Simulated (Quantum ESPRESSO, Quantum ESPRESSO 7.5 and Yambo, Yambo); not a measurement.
## TlSe (GaSe-type monolayer): one start, several treatments of the self-energy

How much does the gap of TlSe (GaSe-type monolayer) depend on the approximation to the self-energy?

Method: PBE and many-body steps on it, plane waves, in Quantum ESPRESSO 7.5 and Yambo 5.3.0.

**1. Starting point**

The cell holds 4 atoms: 2 Tl and 2 Se. Cell: a = 4.243 Å, b = 4.243 Å, c = 19.000 Å, α = 90.0°, β = 90.0°, γ = 120.0°. Vacuum lies along c.

The structure was relaxed with PBE. The runs that relaxed it are not among those shown. Spin-orbit coupling is left out unless a step names it.

**2. Empty states on the mesh, 6×6×1 mesh, 215 bands**

This step: Quantum ESPRESSO 7.5; DFT, PBE, plane waves, norm-conserving pseudopotentials.

The sums over transitions need many empty states on a uniform mesh; this step solves for them.

pw.in

```
&control
  calculation = 'nscf'
  prefix = 'x'
  outdir = 'o'
  pseudo_dir = 'pseudo'
/
&system
  ibrav = 0
  nat = 4
  ntyp = 2
  ecutwfc = 104.0
  nbnd = 215
  force_symmorphic = .true.
/
&electrons
  conv_thr = 1e-9
  electron_maxstep = 80
  diago_full_acc = .true.
  diago_thr_init = 5e-6
/
ATOMIC_SPECIES
  Tl 204.38 Tl.upf
  Se 78.971 Se.upf
CELL_PARAMETERS angstrom
  4.2425678541 -0.0000000000 0.0000000000
  -2.1212839270 3.6741715389 0.0000000000
  0.0000000000 0.0000000000 19.0000000000
ATOMIC_POSITIONS crystal
  Tl 0.3333333333 0.6666666667 0.5765900507
  Tl 0.3333333333 0.6666666667 0.4234099493
  Se 0.6666666667 0.3333333333 0.6442180539
  Se 0.6666666667 0.3333333333 0.3557819461
K_POINTS automatic
  6 6 1 0 0 0
```

The run is started by

```sh
OMP_NUM_THREADS=1 mpirun -n 4 pw.x -nk 4 -in pw.in > pw.out
```

The program printed:

```text
Program PWSCF v.7.5 starts

     This program is part of the open-source Quantum ESPRESSO suite
     for quantum simulation of materials; please cite
         "P. Giannozzi et al., J. Phys.:Condens. Matter 21 395502 (2009);
         "P. Giannozzi et al., J. Phys.:Condens. Matter 29 465901 (2017);
         "P. Giannozzi et al., J. Chem. Phys. 152 154105 (2020);
     in publications or presentations arising from this work. More details at

     Atomic positions and unit cell read from directory:
     o/x.save/

     Message from routine setup:
[...]
14.0102  14.0569  14.1775  14.5061  14.5711  15.3840  15.5606  15.6367
     [... 15 further rows ...]
    38.5381  38.6043  39.0539  39.0742  39.2416  39.2916  39.5231  39.5928
    39.8303  39.8545  39.9786  40.0902  40.1695  40.5208  40.5509

          k = 0.0000-0.5774 0.0000 ( 35804 PWs)   bands (ev):

     [... further k-points ...]

     highest occupied, lowest unoccupied level (ev):     0.0982    0.5981

     XML data file, pseudopotentials, collected wavefunctions

=------------------------------------------------------------------------------=
   JOB DONE.
=------------------------------------------------------------------------------=
```

Elapsed: 4 min, on 4 MPI ranks of Arm Neoverse V1, shared host; peak memory 3.1 GiB.

This step gave:

- gap: 0.4999 eV
- k of the valence top: 0, 0.1667, 0
- k of the conduction bottom: 0, 0, 0
- least direct gap: 0.5736 eV
- k points computed: 7
- lowest point of the top converged band, above the valence top: 39.99 eV

On this mesh the gap is 0.500 eV.

The density comes from a self-consistent run that is not shown.

**3. Conversion and set-up**

This step: Yambo 5.3.0; conversion and set-up on PBE, plane waves, norm-conserving pseudopotentials.

The states are converted to the many-body program's format and the q mesh is built.

The run is started by

```sh
(cd o/x.save; p2y > p2y.log; mv SAVE ../..); yambo > setup.log
```

The program printed:

```text
 Yambo, version 5.3.0

 [02] CORE Variables Setup
 =========================

  [02.01] Unit cells
  ==================

  Cell kind             :  HCP
  Atoms in the cell     :  Tl  Se
  number of Tl atoms    :  2
  number of Se atoms    :  2

  List of atomic masses
  Mass of Tl    :  204.3800
  Mass of Se    :  78.97100

  List of atomic coordinates    : [cc]
  Tl1       : -0.33787E-09   4.6288       20.702      order 1
  Tl2       : -0.33787E-09   4.6288       15.202      order 2
  Se1       :   4.00865   2.31439  23.13052  order 3
[...]
BZ  Q-points                                      :   36

 K/Q-points units:
 rlu = crystal or reduced units; cc = cartesian coordinates; iku = interal k-units

 Q [1]          [rlu]:  0.000000  0.000000  0.000000
 Q [2]          [rlu]: -0.13203E-17  0.16667       0.0000
 Q [3]          [rlu]: -0.26406E-17  0.33333       0.0000
 Q [4]          [rlu]:  0.39609E-17 -0.50000       0.0000
 Q [5]          [rlu]:  0.166667  0.166667  0.000000
 Q [6]          [rlu]:  0.166667  0.333333  0.000000
 Q [7]          [rlu]:  0.333333  0.333333  0.000000

  [03.01] X indexes
  =================

   [03.01.01] Sigma indexes
   ========================

 [06] Game Over & Game summary
```

**4. G0W0, Godby-Needs plasmon pole**

Now the one-shot GW correction: screening in the RPA, then the self-energy of the levels asked for.

This step: G0W0 on PBE, plane waves, norm-conserving pseudopotentials.

gw2.in

```
HF_and_locXC
gw0
dyson
ppa
em1d
rim_cut
rim_w
RandQpts= 3000000
RandGvec= 100 RL
CUTGeo= "slab z"
RandGvecW= 9 RL
EXXRLvcs= 104 Ry
VXCRLvcs= 416 Ry
Chimod= "HARTREE"
% BndsRnXp
 1 | 124 |
%
NGsBlkXp= 5 Ry
% LongDrXp
 1 | 1 | 0 |
%
% GbndRnge
 1 | 124 |
%
DysSolver= "n"
ExtendOut
PPAPntXp= 27.21138 eV
% QPkrange
 2 | 2 | 44 | 47 |
 1 | 1 | 44 | 47 |
%
```

The run is started by

```sh
OMP_NUM_THREADS=1 mpirun -n 4 yambo -F gw2.in -J gw2 -C gw2 > gw2.log
```

The program printed:

```text
 Yambo, version 5.3.0

 [02] CORE Variables Setup
 =========================

  [... cell, symmetries and grids as in the set-up ...]

  [02.05] Energies & Occupations
  ==============================

  [X] === General ===
  [X] Electronic Temperature                        :  0.000000  0.000000 [eV K]
  [X] Bosonic    Temperature                        :  0.000000  0.000000 [eV K]
  [X] Finite Temperature mode                       : no
  [X] El. density                                   :  0.30388E+24 [cm-3]
  [X] Fermi Level                                   :  0.098197 [eV]

  [X] === Gaps and Widths ===
  [X] Conduction Band Min                           :  0.499868 [eV]
  [X] Valence Band Max                              :  0.000000 [eV]
  [X] Filled Bands                                  :   45
  [X] Empty Bands                                   :   46  215
  [X] Direct Gap                                    :  0.573623 [eV]
  [X] Direct Gap localized at k                     :  1
  [X] Indirect Gap                                  :  0.499868 [eV]
  [X] Indirect Gap between kpts                     :  2  1
  [X] Last valence band width                       :  1.132576 [eV]
  [X] 1st conduction band width                     :  1.133466 [eV]

 [03] Transferred momenta grid and indexing
 ==========================================

 IBZ Q-points                                      :   7
 BZ  Q-points                                      :   36

 K/Q-points units:
 rlu = crystal or reduced units; cc = cartesian coordinates; iku = interal k-units

 Q [1]          [rlu]:  0.000000  0.000000  0.000000
 Q [2]          [rlu]: -0.13203E-17  0.16667       0.0000
 Q [3]          [rlu]: -0.26406E-17  0.33333       0.0000
 Q [4]          [rlu]:  0.39609E-17 -0.50000       0.0000
 Q [5]          [rlu]:  0.166667  0.166667  0.000000
 Q [6]          [rlu]:  0.166667  0.333333  0.000000
 Q [7]          [rlu]:  0.333333  0.333333  0.000000

 [04] Coloumb potential Random Integration (RIM)
 ===============================================

 Performing RIM of v_slab

  [04.01] RIM initialization
  ==========================

  * Diagonal components only detected *

  8 x (sBL volume)        :  0.027580 [a.u.]
  sBZ random points       :  3000000
  Points outside the sBZ  :  24001124
  RL volume               :  0.124108 [a.u.]
  Integrated volume       :  0.124103 [a.u.]

  [04.02] RIM integrals
  =====================

  Gamma point sphere radius             :  0.035414 [a.u.]
  Points outside the sphere             :  2398760
  [Int_sBZ(q=0) 1/q^2]*(Vol_sBZ)^(-1/3) =:  7.570458
                                 should be <:  7.795600

  Summary of Coulomb integrals for non-metallic bands |Q|[au] RIM/Bare

  Q [1] 0.100000E-4 0.971119 * Q [2] 0.150824 1.037566
  Q [5] 0.261235 1.034715 * Q [3] 0.301648 1.029308
  Q [6] 0.399043 1.018993 * Q [4] 0.452472 1.015471
  Q [7] 0.522470 1.011436
  Non-periodic chartesian directions : none
  Optical renormalization            :  35.90480 [au]
  Polarizability dimension           : length

 [05] Coloumb potential CutOffslab
 =================================

 Cut directionsZ
 Slab Cutoff:Z
 Symmetry test passed : yes

 [06] Dipoles
 ============

  [06.01] Setup: observables and procedures
  =========================================

  [WARNING] [x,Vnl] slows the Dipoles computation. To neglect it rename the ns.kb_pp file

 [07] Dynamic Dielectric Matrix (PPA)
 ====================================

 [WR./gw2//ndb.pp]---------------------------------------------------------------
  Brillouin Zone Q/K grids (IBZ/BZ)                :    7   36    7   36
  RL vectors                                       :   41385 [WF]
  Coulomb cutoff potential                         : slab z
  Electronic Temperature                           :  0.000000 [K]
  Bosonic    Temperature                           :  0.000000 [K]
  PPA    diel. fun.  energies                      : Perdew, Burke & Ernzerhof(X)+Perdew, Burke & Ernzerhof(C)
[...]
X Time ordering                                  : R
  X Hxc Kernel                                     : HARTREE
  X Drude frequency                                :  0.000000  0.000000
  X poles                                          :  100.0000 [o/o]
  RL vectors in the sum                            :   41385
  [r,Vnl] included                                 : yes
  Field direction                                  :  0.707107E-5  0.707107E-5   0.00000
  BZ energy Double Grid                            : no
  BZ energy DbGd points                            : 0
  BZ Q point size factor                           : -1.000000
  X Optical Averaged directions                    : none

 [08] Local Exchange-Correlation + Non-Local Fock
 ================================================

 [VXC] Plane waves :  286007
 [EXS] Plane waves :   35727

 QP @ state[ 1 ] K range:  1  2
 QP @ state[ 1 ] b range:   44   47

 [xc] Functional : Perdew, Burke & Ernzerhof(X)+Perdew, Burke & Ernzerhof(C)
 [xc] LIBXC used to calculate xc functional
  PP Number of Atomic Species                      :  2
  NLCC RL compoments                               :  286007
  PP Number of Atomic Species                      :  2
  NLCC RL compoments                               :  286007

 [xc] E_xc :  -80.13733 [Ha]
      E_xc :  -160.2747 [Ry]

  Local XC kind (lXC) : Perdew, Burke & Ernzerhof(X)+Perdew, Burke & Ernzerhof(C)
  Non-Local XC kind (nlXC) : Hartree-Fock

  Corrections @ K [1] :  [eV]
 <44|nlXC|44> = -16.51896 -0.55851E-17 <44|lXC|44> = -14.48013  0.39416E-32
 <45|nlXC|45> = -14.58253  0.26186E-17 <45|lXC|45> = -12.88393 -0.43660E-28
 <46|nlXC|46> = -10.82991 -0.64590E-18 <46|lXC|46> = -12.73722  0.56645E-15
 <47|nlXC|47> = -7.367681  0.49528E-18 <47|lXC|47> = -10.64945  0.56645E-15

  Corrections @ K [2] :  [eV]
 <44|nlXC|44> = -16.37462 -0.51748E-17 <44|lXC|44> = -14.21902 -0.94408E-16
 <45|nlXC|45> = -14.84287 -0.85544E-17 <45|lXC|45> = -13.13621 -0.28323E-15
 <46|nlXC|46> = -11.40516  0.57614E-18 <46|lXC|46> = -13.88699  0.94408E-16
 <47|nlXC|47> = -7.421757 -0.54613E-18 <47|lXC|47> = -11.03897  0.47204E-16

 [09] Dyson equation: Newton solver
 ==================================

  [09.01] RIM-W interpolation
  ===========================

  [WARNING] RIM-W works only for 2D semiconductors with slab cutoff
  Found compatible q grid: 2D
  q_min[ 1 ]:  0.16667      0.25752E-11   0.0000     [rlu]
   0.166667  0.083333  0.000000 [iku]
  q_min[ 2 ]:  0.13203E-17  0.16667       0.0000     [rlu]
   0.13203E-17  0.16667       0.0000     [iku]
  G-vectors :   9
  G-vectors loaded:   63
  Number of interpolated frequencies:  2

  Evaluating coefficients q = 0
  Evaluating coefficients q = 0

  [09.02] RIM-W integrals
  =======================

  8 x (sBL volume)        :  0.027580 [a.u.]
  sBZ random points       :  3000000
  Points outside the sBZ  :  24001124
  RL volume               :  0.124108 [a.u.]
  Integrated volume       :  0.124103 [a.u.]

  [09.03] RIM integrals
  =====================

  Comparison between head Wc = W - v averages: < Wc > [au] RIM-W/RIM

   < -Wc [Q = 1] > 0.318447E-1 0.521982E-4 * < -Wc [Q = 2] > 0.004682 0.004531
   < -Wc [Q = 3] > 0.882363E-3 0.867508E-3 * < -Wc [Q = 4] > 0.304337E-3 0.301298E-3
   < -Wc [Q = 5] > 0.001274 0.001249 * < -Wc [Q = 6] > 0.431438E-3 0.427559E-3
   < -Wc [Q = 7] > 0.207965E-3 0.206818E-3

  Comparison between head Wc = W - v averages: < Wc > [au] RIM-W/RIM

   < -Wc [G = 1,G`=0] > 0.318447E-1 0.521982E-4 * < -Wc [G = 2,G`=0] >-0.001713 0.000000
   < -Wc [G = 3,G`=0] >-0.001713 0.000000 * < -Wc [G = 4,G`=0] >-0.899814E-4  0.00000
   < -Wc [G = 5,G`=0] >-0.899814E-4  0.00000 * < -Wc [G = 6,G`=0] > 0.185544E-3  0.00000
   < -Wc [G = 7,G`=0] > 0.185544E-3  0.00000 * < -Wc [G = 8,G`=0] >-0.119346E-4  0.00000
   < -Wc [G = 9,G`=0] >-0.119346E-4  0.00000

 [10] G0W0 (W PPA)
 =================

 [  GW  ] Bands range     :    1  124
 [GW/PPA] G damping       :  0.100000 [eV]

 QP @ state[ 1 ] K range:  1  2
 QP @ state[ 1 ] b range:   44   47

  Sc/G bands                                       :    1  124
  Sc/G damping                                     :  0.100000 ev
  Sc bands terminator                              : no
  Sx RL components                                 :   35727

  QP @ state[ 1 ] K range                          :  1  2
  QP @ state[ 1 ] b range                          :   44   47
  GF energies kind                                 : Perdew, Burke & Ernzerhof(X)+Perdew, Burke & Ernzerhof(C)
  GF WF`s kind                                     : Perdew, Burke & Ernzerhof(X)+Perdew, Burke & Ernzerhof(C)
  Xs energies kind                                 : Perdew, Burke & Ernzerhof(X)+Perdew, Burke & Ernzerhof(C)
  Xs WF`s kind                                     : Perdew, Burke & Ernzerhof(X)+Perdew, Burke & Ernzerhof(C)

 [14] Game Over & Game summary
```

Numbers from this step:

```
G0W0 gap on the points computed              : 1.382 eV
starting gap on the mesh                     : 0.4999 eV
k of the valence top                         : 0, 0.1667, 0
k of the conduction bottom                   : 0, 0, 0
least direct G0W0 gap on the computed points : 1.472 eV
Z at the valence top                         : 0.7449
Z at the conduction bottom                   : 0.7528
```

The gap on the mesh goes from 0.50 eV to 1.38 eV, a correction of +0.88 eV.

(Continued in part 2 of 2.)

[Paths, hosts, dates, memory and timing lines, banners, echoed tables and standing remarks are left out of the program output.]

[Logs are printed without paths, hosts, clocks, repeated set-up lines and the standing remarks that a program may print on its own settings, such as how far it seeks lower states.]

[Runs of the session that timed out or met a known fault of the program may be left out.]

[Hosts, paths, dates, database ids (printed as entryN), source tags and the programs' standing remarks are cut or masked in the printed files.]
